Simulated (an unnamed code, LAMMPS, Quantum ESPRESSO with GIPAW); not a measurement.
# Si7Mg3Li6O20: from melt to NMR spectrum, part 2 of 3

LAMMPS, the unnamed code and Quantum ESPRESSO with GIPAW; PBEsol.

So far: Making the glass; Relaxing the model.

### Step 3. Electric field gradients

Nuclei with spin above ½ feel the field gradient, which sets the width and offset of their lines. It is a ground-state property, so one SCF run gives it.

This step: DFT, PBEsol, plane waves, PAW, scalar-relativistic, field gradients; PAW set soft_1, on the relaxed atoms.

input.yaml reads:

```yaml
crystal:
  lattice:
    - [7.37985139, 0.02848554, 0.18642964]
    - [0.02848554, 7.4996739, -0.03952893]
    - [0.18642964, -0.03952893, 7.28291884]
  atoms:
    - { symbol: Si, position: [0.96527413, 0.47607309, 0.65225988] }
    - { symbol: Si, position: [0.90015583, 0.99853987, 0.98506813] }
[... 28 atom lines left out ...]
    - { symbol: O, position: [0.34564454, 0.24274511, 0.80344401] }
    - { symbol: O, position: [0.4976736, 0.9464737, 0.69806919] }
    - { symbol: O, position: [0.30054383, 0.70927881, 0.93856834] }
    - { symbol: O, position: [0.82083993, 0.47468696, 0.22431876] }
    - { symbol: O, position: [0.96574132, 0.4582493, 0.87632476] }
    - { symbol: O, position: [0.10101922, 1.00883819, 0.06698833] }
  symmetry: { detect: false }
kpoints:
  mp_grid: { grid: [2, 2, 2] }
scf:
  occupations: { method: fixed }
hamiltonian:
  xc: pbesol
  pseudopotentials:
    kind: paw
    frozen_core: stored
    paw: { folder: soft_1 }
    xc_functional: pbe
output:
  forces: true
  stress: true
  efg: { quadrupole_moments_barn: { Mg: 0.1994, Li: -0.0401, O: -0.02558 } }
  write_density: true
  write_potential: true
  elf: true
  volumetric_format: npy
```

Command:

```
$ dft run input.yaml --threads 4 --pin off --max-ram 14336MiB --backend cpu --events-out ev --progress --plain --runs-dir out
```

Output:

```text
[... set-up, SCF cycles and energies left out ...]
--- PAW observables at the nuclei: V_zz in 10²¹ V/m², potentials from the cell's mean, atoms counted from 1 ---
  atom   1  Si V_zz =    +2.260398   η = 0.9288   by run symmetry: not_imposed
            electrostatic potential = -1355.164807 V   contact ρ = none
  atom   2  Si V_zz =    -2.363506   η = 0.8528   by run symmetry: not_imposed
            electrostatic potential = -1355.325399 V   contact ρ = none
  atom   3  Si V_zz =    -3.017018   η = 0.2203   by run symmetry: not_imposed
            electrostatic potential = -1355.103408 V   contact ρ = none
  atom   4  Si V_zz =    -4.580735   η = 0.6547   by run symmetry: not_imposed
            electrostatic potential = -1355.863010 V   contact ρ = none
  atom   5  Si V_zz =    +3.781787   η = 0.3355   by run symmetry: not_imposed
            electrostatic potential = -1356.354209 V   contact ρ = none
  atom   6  Si V_zz =    +3.576920   η = 0.9213   by run symmetry: not_imposed
            electrostatic potential = -1355.719260 V   contact ρ = none
  atom   7  Si V_zz =    +3.047805   η = 0.8552   by run symmetry: not_imposed
            electrostatic potential = -1355.759927 V   contact ρ = none
  atom   8  Mg V_zz =    -2.650278   η = 0.6678   by run symmetry: not_imposed   C_q = -12.7782 MHz
            electrostatic potential = -1100.941973 V   contact ρ = none
  atom   9  Mg V_zz =    -2.150815   η = 0.9888   by run symmetry: not_imposed   C_q = -10.3701 MHz
            electrostatic potential = -1100.344626 V   contact ρ = none
  atom  10  Mg V_zz =    +2.253357   η = 0.9390   by run symmetry: not_imposed   C_q = +10.8645 MHz
            electrostatic potential = -1100.561456 V   contact ρ = none
  atom  11  Li V_zz =    -0.315046   η = 0.3712   by run symmetry: not_imposed   C_q = +0.3055 MHz
            electrostatic potential = -168.115999 V   contact ρ = none
  atom  12  Li V_zz =    -0.227152   η = 0.2905   by run symmetry: not_imposed   C_q = +0.2202 MHz
            electrostatic potential = -168.270260 V   contact ρ = none
  atom  13  Li V_zz =    +0.380145   η = 0.1597   by run symmetry: not_imposed   C_q = -0.3686 MHz
            electrostatic potential = -167.778772 V   contact ρ = none
  atom  14  Li V_zz =    +0.367783   η = 0.5894   by run symmetry: not_imposed   C_q = -0.3566 MHz
            electrostatic potential = -167.920812 V   contact ρ = none
  atom  15  Li V_zz =    -0.154479   η = 0.0916   by run symmetry: not_imposed   C_q = +0.1498 MHz
            electrostatic potential = -167.869669 V   contact ρ = none
  atom  16  Li V_zz =    +0.320578   η = 0.5085   by run symmetry: not_imposed   C_q = -0.3108 MHz
            electrostatic potential = -167.777203 V   contact ρ = none
  atom  17  O  V_zz =    +4.925315   η = 0.1717   by run symmetry: not_imposed   C_q = -3.0464 MHz
            electrostatic potential = -619.650204 V   contact ρ = none
  atom  18  O  V_zz =    +8.247329   η = 0.5309   by run symmetry: not_imposed   C_q = -5.1012 MHz
            electrostatic potential = -618.559170 V   contact ρ = none
  atom  19  O  V_zz =    +9.122074   η = 0.2302   by run symmetry: not_imposed   C_q = -5.6422 MHz
            electrostatic potential = -618.800267 V   contact ρ = none
  atom  20  O  V_zz =    +8.442097   η = 0.4314   by run symmetry: not_imposed   C_q = -5.2216 MHz
            electrostatic potential = -618.559929 V   contact ρ = none
  atom  21  O  V_zz =    +5.025566   η = 0.2905   by run symmetry: not_imposed   C_q = -3.1084 MHz
            electrostatic potential = -619.956124 V   contact ρ = none
  atom  22  O  V_zz =    -7.652297   η = 0.8975   by run symmetry: not_imposed   C_q = +4.7331 MHz
            electrostatic potential = -618.663247 V   contact ρ = none
  atom  23  O  V_zz =    +5.124588   η = 0.2686   by run symmetry: not_imposed   C_q = -3.1697 MHz
            electrostatic potential = -620.360070 V   contact ρ = none
  atom  24  O  V_zz =    +5.628015   η = 0.5203   by run symmetry: not_imposed   C_q = -3.4810 MHz
            electrostatic potential = -620.230666 V   contact ρ = none
  atom  25  O  V_zz =    +4.731346   η = 0.0548   by run symmetry: not_imposed   C_q = -2.9264 MHz
[...]
atom  26  O  V_zz =    +6.097093   η = 0.1390   by run symmetry: not_imposed   C_q = -3.7712 MHz
[...]
atom  27  O  V_zz =    +8.481063   η = 0.4065   by run symmetry: not_imposed   C_q = -5.2457 MHz
[...]
atom  28  O  V_zz =    +5.455634   η = 0.5454   by run symmetry: not_imposed   C_q = -3.3744 MHz
[...]
atom  29  O  V_zz =    +8.766093   η = 0.2860   by run symmetry: not_imposed   C_q = -5.4220 MHz
            electrostatic potential = -618.694449 V   contact ρ = none
  atom  30  O  V_zz =    +4.143158   η = 0.2047   by run symmetry: not_imposed   C_q = -2.5626 MHz
            electrostatic potential = -620.246126 V   contact ρ = none
  atom  31  O  V_zz =    +5.485351   η = 0.1770   by run symmetry: not_imposed   C_q = -3.3928 MHz
            electrostatic potential = -620.574578 V   contact ρ = none
  atom  32  O  V_zz =    +5.364554   η = 0.4553   by run symmetry: not_imposed   C_q = -3.3181 MHz
            electrostatic potential = -620.434709 V   contact ρ = none
  atom  33  O  V_zz =    +5.592268   η = 0.4470   by run symmetry: not_imposed   C_q = -3.4589 MHz
            electrostatic potential = -619.945476 V   contact ρ = none
  atom  34  O  V_zz =    +5.134722   η = 0.7417   by run symmetry: not_imposed   C_q = -3.1759 MHz
            electrostatic potential = -620.037832 V   contact ρ = none
  atom  35  O  V_zz =    +8.381611   η = 0.5515   by run symmetry: not_imposed   C_q = -5.1842 MHz
            electrostatic potential = -618.750298 V   contact ρ = none
  atom  36  O  V_zz =    +8.312655   η = 0.5144   by run symmetry: not_imposed   C_q = -5.1416 MHz
            electrostatic potential = -618.925169 V   contact ρ = none
--- Band table (eV; the first three rows and the last of 8) ---
[...]
```

Wall time 5.7 s (4 threads of AMD EPYC 9R45, shared host); peak memory 1.5 GiB.

The largest coupling is 12.8 MHz, on Mg8 (Mg[4]).

Electrostatic potential energy in the ab plane at fractional z = 0.959, with atoms of Si and Mg and Li and O within 0.2 Å of it. With pseudopotentials it is smooth inside the atoms' cores, unlike the true potential.

Ten even steps from '_' (-33 eV) to '@' (11 eV), each cell a mean:
```
++%%%%%%@@%%%%@@@@@@@@%%@@@@@@%%##::..::__
##%%@@@@%%%%%%%%@@@@@@@@@@@@@@@@%%++::::--
%%@@@@%%%%####%%@@@@@@@@@@@@@@@@%%########
@@@@@@%%%%####%%@@@@%%%%##%%@@@@%%%%@@@@@@
@@@@@@@@%%==..--%%@@%%++==**%%@@@@@@@@@@@@
@@@@@@@@##..____**@@##==::==%%@@@@@@@@@@@@
@@@@@@@@%%::__..##@@%%**++**%%@@@@@@@@@@@@
@@@@@@@@@@**==**%%@@@@%%%%%%@@@@@@@@@@@@@@
@@@@@@@@@@%%####%%@@@@%%####@@@@@@@@@@@@@@
@@@@@@@@%%**--::++%%%%++....++%%####%%%%%%
##@@@@@@##::______**##::____::++----**++==
**@@@@%%##::______++%%==____--::..__--====
%%@@@@@@%%==____::##%%%%******::..__::**##
@@@@@@@@%%##++++**%%@@@@@@@@##==..::++##@@
@@@@@@@@@@@@%%%%%%@@@@@@@@@@%%##****##%%@@
@@@@@@@@@@@@@@@@@@@@@@@@@@@@@@##++**%%@@@@
@@@@@@@@@@@@@@@@@@%%%%%%%%@@%%++::--##@@@@
@@@@@@@@@@@@@@@@@@##====##%%%%++::--##%%%%
%%@@@@@@@@@@@@@@%%++....++%%@@%%**++====**
**%%%%@@@@@@@@@@%%**::::++%%@@%%##--..__..
==####%%@@@@@@@@@@%%****##%%@@%%**..::==__
```
Columns run along a (7.4 Å; values clipped at the 3rd and 97th percentile), rows up along b (7.5 Å). Atoms in or near the plane, at fractional coordinates: Si at (0.90, 0.00), Mg at (0.33, 0.45), Li at (0.51, 0.09), O at (0.60, 0.48), O at (0.30, 0.71).

ELF in the ab plane at fractional z = 0.959, with atoms of Si and Mg and Li and O within 0.2 Å of it. It is the smooth field of the valence electrons, not physical close to the nuclei.

Values, 11 rows by 16 columns, each cell a mean:
```
0.41 0.56 0.56 0.36 0.15 0.12 0.14 0.12 0.07 0.03 0.07 0.25 0.42 0.37 0.22 0.16
0.11 0.14 0.18 0.33 0.52 0.47 0.23 0.08 0.03 0.02 0.14 0.55 0.69 0.68 0.49 0.20
0.02 0.06 0.36 0.74 0.72 0.71 0.71 0.26 0.15 0.51 0.11 0.33 0.62 0.59 0.38 0.12
0.02 0.05 0.38 0.77 0.72 0.72 0.75 0.26 0.08 0.23 0.12 0.08 0.10 0.10 0.05 0.04
0.45 0.15 0.09 0.37 0.45 0.40 0.23 0.16 0.55 0.74 0.73 0.54 0.19 0.14 0.35 0.51
0.79 0.54 0.09 0.04 0.25 0.23 0.23 0.28 0.81 0.61 0.65 0.77 0.34 0.41 0.75 0.79
0.71 0.47 0.08 0.03 0.23 0.24 0.21 0.15 0.65 0.74 0.73 0.59 0.20 0.33 0.68 0.73
0.20 0.09 0.02 0.07 0.16 0.22 0.20 0.10 0.12 0.20 0.20 0.32 0.52 0.45 0.25 0.20
0.02 0.02 0.02 0.08 0.30 0.48 0.41 0.13 0.03 0.04 0.38 0.74 0.79 0.76 0.51 0.14
0.21 0.37 0.34 0.11 0.06 0.12 0.07 0.26 0.71 0.22 0.31 0.74 0.78 0.77 0.55 0.19
0.53 0.71 0.73 0.45 0.09 0.05 0.06 0.13 0.36 0.12 0.05 0.21 0.33 0.28 0.21 0.17
```
Columns run along a (7.4 Å), rows up along b (7.5 Å). Atoms in or near the plane, at fractional coordinates: Si at (0.90, 0.00), Mg at (0.33, 0.45), Li at (0.51, 0.09), O at (0.60, 0.48), O at (0.30, 0.71).

### Step 4. Ground state in pw.x

gipaw.x reads the ground state of pw.x, so the SCF is repeated there with files that carry the core reconstruction and a tight threshold.

A patched development version of Quantum ESPRESSO. The PAW files were made with ld1.x from the pslibrary 1.0.0 recipes, with GIPAW reconstruction switched on.

scf.in reads:

```
&control
  calculation = 'scf'
  prefix = 'x'
  outdir = './tmp/'
  pseudo_dir = './'
/
&system
  ibrav = 0
  nat = 36
  ntyp = 4
  ecutwfc = 60
  ecutrho = 390
  nbnd = 98
  nosym = .true.
/
&electrons
  conv_thr = 1.0d-09
  mixing_beta = 0.7
  electron_maxstep = 100
/
ATOMIC_SPECIES
  Si 28.085 Si.pbesol-n-kjpaw_psl.1.0.0-gipaw.UPF
  Mg 24.305 Mg.pbesol-spnl-kjpaw_psl.1.0.0-gipaw.UPF
  Li 6.940 Li.pbesol-sl-kjpaw_psl.1.0.0-gipaw.UPF
  O 15.999 O.pbesol-n-kjpaw_psl.1.0.0-gipaw.UPF
CELL_PARAMETERS angstrom
  7.37985139 0.02848554 0.18642964
  0.02848554 7.49967390 -0.03952893
  0.18642964 -0.03952893 7.28291884
ATOMIC_POSITIONS crystal
  Si 0.96527413 0.47607309 0.65225988
  Si 0.90015583 0.99853987 0.98506813
  Si 0.97547679 0.07091278 0.56279597
  Si 0.27827720 0.56041741 0.36767024
  Si 0.39295563 0.12141390 0.62510416
  Si 0.78769294 0.40702643 0.01844566
  Si 0.25450592 0.85319688 0.10084736
  Mg 0.33113248 0.44776166 0.95879059
  Mg 0.88692284 0.72135743 0.30065189
  Mg 0.65525936 0.42860372 0.44406430
  Li 0.72015305 0.83921690 0.63382578
  Li 0.30961109 0.16906493 0.28262980
  Li 0.36314994 0.73755234 0.67729765
  Li 0.57533556 0.72996943 1.00985739
  Li 0.51440339 0.09152614 0.93356283
  Li 0.63467240 0.02622946 0.29609726
  O 0.81954413 0.61024618 0.56958955
  O 0.90290879 0.27983474 0.57084271
  O 0.19612836 0.06716771 0.52300876
  O 0.77690404 0.18170312 0.02471902
  O 0.79162634 0.83405105 0.07292594
  O 0.16504852 0.73569837 0.28028931
  O 0.60288335 0.48283513 0.94296739
  O 0.26820982 0.40270405 0.21924029
  O 0.43141932 0.96441633 0.14971510
  O 0.85624365 0.96138249 0.42320631
  O 0.16800708 0.52892310 0.57173171
  O 0.50952611 0.21110687 0.45384333
  O 0.92418514 0.97543335 0.76127713
  O 0.47304937 0.62307504 0.43092719
  O 0.34564454 0.24274511 0.80344401
  O 0.49767360 0.94647370 0.69806919
  O 0.30054383 0.70927881 0.93856834
  O 0.82083993 0.47468696 0.22431876
  O 0.96574132 0.45824930 0.87632476
  O 0.10101922 1.00883819 0.06698833
K_POINTS automatic
  2 2 2 1 1 1
```

Command:

```
$ mpirun -np 4 pw.x -nk 2 -in scf.in > scf.out
```

Output:

```text
bravais-lattice index     =            0
     lattice parameter (alat)  =      13.9505  a.u.
     unit-cell volume          =    2718.2655 (a.u.)^3
     number of atoms/cell      =           36
     number of atomic types    =            4
     number of electrons       =       196.00
     number of Kohn-Sham states=           98
     kinetic-energy cutoff     =      60.0000  Ry
     charge density cutoff     =     390.0000  Ry
     scf convergence threshold =      1.0E-09
     mixing beta               =       0.7000
     number of iterations used =            8  plain     mixing
     Exchange-correlation= SLA-PW-PSX-PSC
                           (   1   4  10   8   0   0   0)
[...]
Si                4.00    28.08500     Si( 1.00)
     Mg               10.00    24.30500     Mg( 1.00)
     Li                3.00     6.94000     Li( 1.00)
     O                 6.00    15.99900     O ( 1.00)

     No symmetry found
[...]
number of k points=     4
[...]
Dense  grid:   353525 G-vectors     FFT dimensions: (  90,  90,  90)

     Smooth grid:   170585 G-vectors     FFT dimensions: (  72,  72,  72)

     Check: negative core charge=   -0.000007

     Initial potential from superposition of free atoms

     starting charge     195.9646, renormalised to     196.0000
     Starting wfcs are  153 randomized atomic wfcs

     Self-consistent Calculation

     iteration #  1     ecut=    60.00 Ry     beta= 0.70
     Davidson diagonalization with overlap
     ethr =  1.00E-02,  avg # of iterations =  2.0

     total energy              =   -1651.10888801 Ry
     estimated scf accuracy    <      10.29930634 Ry

     iteration #  2     ecut=    60.00 Ry     beta= 0.70
     Davidson diagonalization with overlap
     ethr =  5.25E-03,  avg # of iterations =  5.0

     total energy              =   -1656.31780389 Ry
     estimated scf accuracy    <       9.15751374 Ry

     iteration #  3     ecut=    60.00 Ry     beta= 0.70
     Davidson diagonalization with overlap
     ethr =  4.67E-03,  avg # of iterations =  2.0

     total energy              =   -1655.58702969 Ry
     estimated scf accuracy    <       2.21518596 Ry

     iteration #  4     ecut=    60.00 Ry     beta= 0.70
     Davidson diagonalization with overlap
     ethr =  1.13E-03,  avg # of iterations =  6.2

     total energy              =   -1657.98929532 Ry
     estimated scf accuracy    <       1.63388113 Ry

     iteration #  5     ecut=    60.00 Ry     beta= 0.70
     Davidson diagonalization with overlap
     ethr =  8.34E-04,  avg # of iterations =  2.0

     total energy              =   -1657.46630507 Ry
     estimated scf accuracy    <       1.03354834 Ry

     iteration #  6     ecut=    60.00 Ry     beta= 0.70
     Davidson diagonalization with overlap
     ethr =  5.27E-04,  avg # of iterations =  4.0

     total energy              =   -1657.81744282 Ry
     estimated scf accuracy    <       0.02106041 Ry

[...]
total energy              =   -1657.88339359 Ry
[...]
iteration # 29     ecut=    60.00 Ry     beta= 0.70
     Davidson diagonalization with overlap
     ethr =  8.05E-13,  avg # of iterations = 10.2

     total energy              =   -1657.88339359 Ry
     estimated scf accuracy    <          3.0E-09 Ry

     iteration # 30     ecut=    60.00 Ry     beta= 0.70
     Davidson diagonalization with overlap
     ethr =  8.05E-13,  avg # of iterations =  2.0

     total energy              =   -1657.88339359 Ry
     estimated scf accuracy    <          2.0E-09 Ry

     iteration # 31     ecut=    60.00 Ry     beta= 0.70
     Davidson diagonalization with overlap
     ethr =  8.05E-13,  avg # of iterations =  4.5

     End of self-consistent calculation
     [one-electron energies left out]

!    total energy              =   -1657.88339359 Ry
     total all-electron energy =     -8346.657583 Ry
     estimated scf accuracy    <          1.1E-10 Ry

     The total energy is the sum of the following terms:
     one-electron contribution =    -678.68787895 Ry
     hartree contribution      =     423.26451086 Ry
     xc contribution           =    -266.67844066 Ry
     ewald contribution        =    -667.96706222 Ry
     one-center paw contrib.   =    -467.81452261 Ry

     convergence has been achieved in  31 iterations
[...]
JOB DONE.
```

(Continued in part 3 of 3.)

[Banner, clock, file and message-heading lines were taken out of the pw.x and gipaw.x logs.]

[Logs are printed without paths, hosts, clocks, repeated set-up lines and the standing remarks that a program may print on its own settings, such as how far it seeks lower states.]

[Hosts, paths, dates, database ids (printed as entryN), source tags and the programs' standing remarks are cut or masked in the printed files.]

[Where a shifted k mesh is named, it is that of the shielding runs; field gradients and relaxations by the unnamed code can have run on the unshifted mesh.]

[This study's Quantum ESPRESSO runs used a patched development version (8.0dev).]
